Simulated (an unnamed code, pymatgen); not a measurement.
## Simulating diffraction from CrMoPN

Wanted: positions, intensities and indices of the lines of CrMoPN. The structure is made up (other elements in a known structure type) and was relaxed with DFT (PBEsol) in that symmetry; it need not be stable.

Library: pymatgen 2026.9.24; kinematic powder X-ray diffraction, neutral independent atoms without anomalous dispersion, Lorentz-polarisation factor of an unpolarised beam without monochromator. For the neutron runs: kinematic powder neutron diffraction, constant wavelength, bound coherent scattering lengths of natural elements, Lorentz factor 1/(sin² θ cos θ), nuclear scattering alone.

## Run 1: Cu Kα1 X-rays, λ = 1.54056 Å

sample.cif:

```cif
data_sample
_cell_length_a 2.83384
_cell_length_b 5.97911
_cell_length_c 5.61122
_cell_angle_alpha 90.0000
_cell_angle_beta 90.0000
_cell_angle_gamma 90.0000
_space_group_name_H-M_alt 'Pmc2_1'
_space_group_IT_number 26
loop_
_space_group_symop_operation_xyz
  'x,y,z'
  '-x,-y,z+1/2'
  '-x,y,z'
  'x,-y,z+1/2'
loop_
_atom_site_label
_atom_site_type_symbol
_atom_site_fract_x
_atom_site_fract_y
_atom_site_fract_z
_atom_site_occupancy
  Mo1 Mo 0.000000 0.98257 0.97407 1
  Cr1 Cr 0.500000 0.61301 0.05303 1
  P1 P 0.000000 0.35119 0.22353 1
  N1 N 0.500000 0.12142 0.73018 1
```

File run.py:

```python
from pymatgen.analysis.diffraction.xrd import XRDCalculator
from pymatgen.core import Structure

s = Structure.from_file("sample.cif")
print(s.composition.formula, "|", len(s), "sites | density %.3f g/cm^3" % s.density)
calc = XRDCalculator(wavelength="CuKa1", debye_waller_factors={"Mo": 1.03, "Cr": 1.11, "P": 1.33, "N": 1.7})
pat = calc.get_pattern(s, two_theta_range=(5, 60))
print("two_theta,d_spacing,intensity,reflections")
for tt, d, i, hkls in zip(pat.x, pat.d_hkls, pat.y, pat.hkls):
    if i < 1:
        continue
    print(f"{tt:.3f},{d:.4f},{i:.2f}," + " ".join("(" + " ".join(map(str, h["hkl"])) + ")x%d" % h["multiplicity"] for h in hkls))
```

```console
$ python run.py
```

```text
Cr2 Mo2 P2 N2 | 8 sites | density 6.739 g/cm^3
two_theta,d_spacing,intensity,reflections
14.804,5.9791,60.70,(0 1 0)x2
21.702,4.0916,38.83,(0 1 1)x4
29.862,2.9896,43.90,(0 2 0)x2
31.545,2.8338,15.33,(1 0 0)x2
31.870,2.8056,35.89,(0 0 2)x2
33.949,2.6384,6.49,(0 2 1)x4
35.011,2.5608,75.24,(1 1 0)x4
35.309,2.5399,49.13,(0 1 2)x4
38.616,2.3296,25.83,(1 1 1)x8
43.990,2.0567,18.71,(1 2 0)x4
44.236,2.0458,34.96,(0 2 2)x4
45.454,1.9938,12.30,(1 0 2)x4
45.472,1.9930,26.93,(0 3 0)x2
47.018,1.9310,30.40,(1 2 1)x8
48.065,1.8914,100.00,(1 1 2)x8
48.427,1.8781,11.78,(0 3 1)x4
51.126,1.7851,4.91,(0 1 3)x4
55.340,1.6587,28.48,(1 2 2)x8
56.393,1.6302,13.09,(1 3 0)x4
56.599,1.6248,10.58,(0 3 2)x4
58.128,1.5856,9.50,(0 2 3)x4
58.949,1.5655,3.26,(1 3 1)x8
```

Time and hardware: 1.2 s on 4 threads of Arm Neoverse V2, with other jobs on the host, peak memory 0.17 GiB.

22 lines are printed; the strongest is 112 at 48.06° (d = 1.891 Å).

## Run 2: neutrons of λ = 1.622 Å

run.py:

```python
from pymatgen.analysis.diffraction.neutron import NDCalculator
from pymatgen.core import Structure

s = Structure.from_file("sample.cif")
print(s.composition.formula, "|", len(s), "sites | density %.3f g/cm^3" % s.density)
calc = NDCalculator(wavelength=1.622)
pat = calc.get_pattern(s, two_theta_range=(5, 65))
print("two_theta,d_spacing,intensity,reflections")
for tt, d, i, hkls in zip(pat.x, pat.d_hkls, pat.y, pat.hkls):
    if i < 0.5:
        continue
    print(f"{tt:.3f},{d:.4f},{i:.2f}," + " ".join("(" + " ".join(map(str, h["hkl"])) + ")x%d" % h["multiplicity"] for h in hkls))
```

```console
$ python run.py
```

```text
Cr2 Mo2 P2 N2 | 8 sites | density 6.739 g/cm^3
two_theta,d_spacing,intensity,reflections
15.591,5.9791,40.16,(0 1 0)x2
22.865,4.0916,12.07,(0 1 1)x4
31.481,2.9896,6.40,(0 2 0)x2
33.604,2.8056,6.08,(0 0 2)x2
35.803,2.6384,45.02,(0 2 1)x4
37.242,2.5399,2.67,(0 1 2)x4
40.745,2.3296,61.22,(1 1 1)x8
46.448,2.0567,2.92,(1 2 0)x4
46.709,2.0458,11.01,(0 2 2)x4
48.004,1.9938,14.11,(1 0 2)x4
48.023,1.9930,4.03,(0 3 0)x2
49.667,1.9310,10.16,(1 2 1)x8
50.781,1.8914,100.00,(1 1 2)x8
51.167,1.8781,10.09,(0 3 1)x4
58.540,1.6587,16.18,(1 2 2)x8
59.666,1.6302,27.82,(1 3 0)x4
59.886,1.6248,9.34,(0 3 2)x4
61.523,1.5856,35.79,(0 2 3)x4
62.403,1.5655,22.79,(1 3 1)x8
64.951,1.5104,13.85,(1 1 3)x8
```

Time and hardware: 1.1 s on 4 threads of Arm Neoverse V2, with other jobs on the host, peak memory 0.17 GiB.

20 lines are printed; the strongest is 112 at 50.78° (d = 1.891 Å).

## Run 3: Cu Kα (mean) X-rays, λ = 1.54184 Å

Contents of run.py:

```python
from pymatgen.analysis.diffraction.xrd import XRDCalculator
from pymatgen.core import Structure

s = Structure.from_file("sample.cif")
print(s.composition.formula, "|", len(s), "sites | density %.3f g/cm^3" % s.density)
calc = XRDCalculator(wavelength="CuKa", debye_waller_factors={"Mo": 1.12, "Cr": 0.94, "P": 1.12, "N": 1.61})
pat = calc.get_pattern(s, two_theta_range=(0, 45))
print("2theta      d       I   hkl x multiplicity")
for tt, d, i, hkls in zip(pat.x, pat.d_hkls, pat.y, pat.hkls):
    if i >= 0.1:
        print("%7.3f %7.4f %7.2f  " % (tt, d, i) + " ".join("(" + " ".join(map(str, h["hkl"])) + ")x%d" % h["multiplicity"] for h in hkls))
```

```console
$ python run.py
```

```text
Cr2 Mo2 P2 N2 | 8 sites | density 6.739 g/cm^3
2theta      d       I   hkl x multiplicity
 14.816  5.9791   80.59  (0 1 0)x2
 21.721  4.0916   52.01  (0 1 1)x4
 29.888  2.9896   58.30  (0 2 0)x2
 31.571  2.8338   20.20  (1 0 0)x2
 31.898  2.8056   47.70  (0 0 2)x2
 33.978  2.6384    8.87  (0 2 1)x4
 35.041  2.5608  100.00  (1 1 0)x4
 35.339  2.5399   65.23  (0 1 2)x4
 38.649  2.3296   35.11  (1 1 1)x8
 44.029  2.0567   24.53  (1 2 0)x4
 44.275  2.0458   46.36  (0 2 2)x4
```

Time and hardware: 1.1 s on 4 threads of Arm Neoverse V2 (shared host), peak memory 0.18 GiB.

11 lines are printed; the strongest is 110 at 35.04° (d = 2.561 Å).

**Reading.** The cell of run 1 is orthorhombic, Pmc2_1. In the true structure no condition holds for general hkl: the lattice is primitive. Further conditions: h0l: l=2n (conditions on zones mark glide planes, those on rows screw axes). Absences alone leave Pmc2_1, P2cm and Pmcm; intensities must choose among them.

[Logs are printed without paths, hosts, clocks, repeated set-up lines and the standing remarks that a program may print on its own settings, such as how far it seeks lower states.]

[A formula made up here can match a known compound.]
